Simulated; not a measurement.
### Simulated STM of H2O on Al(111), hcp site

The cell holds 30 atoms: 27 Al, 1 O and 2 H. Cell: a = 8.591 Å, b = 8.591 Å, c = 24.577 Å, α = 90.0°, β = 90.0°, γ = 60.0°. Vacuum lies along c.

```
method                                                                : plane-wave DFT, r2SCAN-D4, built-in PAW; Tersoff-Hamann images (and 3 further levels or steps)
program                                                               : unnamed code
settings of one run                                                   : cutoff 600 eV, 12×12×1 k-mesh, Fermi-Dirac occupations, smearing width 0.05 eV, surface H2O on Al(111), hcp site, biases (-0.3, -1, -2, 0.3, 1, 2) V, heights (3.5) Å, PAW set soft 2
cost                                                                  : 6 runs, 1.5 h in all on 4 threads of Arm Neoverse V2, shared host (the runs of this entry)
notes                                                                 : This run has no spin polarisation although its electron count is odd. The program’s warnings: slots ram shed and xc potential rough in thin density. The in-plane cell was held at the value typed in, not relaxed.
work function                                                         : 3.07 eV
filled states, sample bias -0.3 V, setpoint the mean density at 3.5 Å : corrugation 1.4 Å, highest over O
filled states, sample bias -1 V, setpoint the mean density at 3.5 Å   : corrugation 1.4 Å, highest over O
filled states, sample bias -2 V, setpoint the mean density at 3.5 Å   : corrugation 1.2 Å, highest over O
empty states, sample bias +0.3 V, setpoint the mean density at 3.5 Å  : corrugation 1.4 Å, highest over O
empty states, sample bias +1 V, setpoint the mean density at 3.5 Å    : corrugation 0.74 Å, highest 1.0 Å off the nearest upper atom (H)
empty states, sample bias +2 V, setpoint the mean density at 3.5 Å    : corrugation 0.99 Å, highest 0.9 Å off the nearest upper atom (H)
```

The bright spots lie over O in the filled states and over O or, by bias and height, over a point to the side of H in the empty states, with corrugations from 0.74 to 1.4 Å. Atoms moved by up to 1.5 Å in the relaxation, so the end structure is to be read from its coordinates and not from the name.

[Logs are printed without paths, hosts, clocks, repeated set-up lines and the standing remarks that a program may print on its own settings, such as how far it seeks lower states.]

[Hosts, paths, dates, database ids (printed as entryN), source tags and the programs' standing remarks are cut or masked in the printed files.]
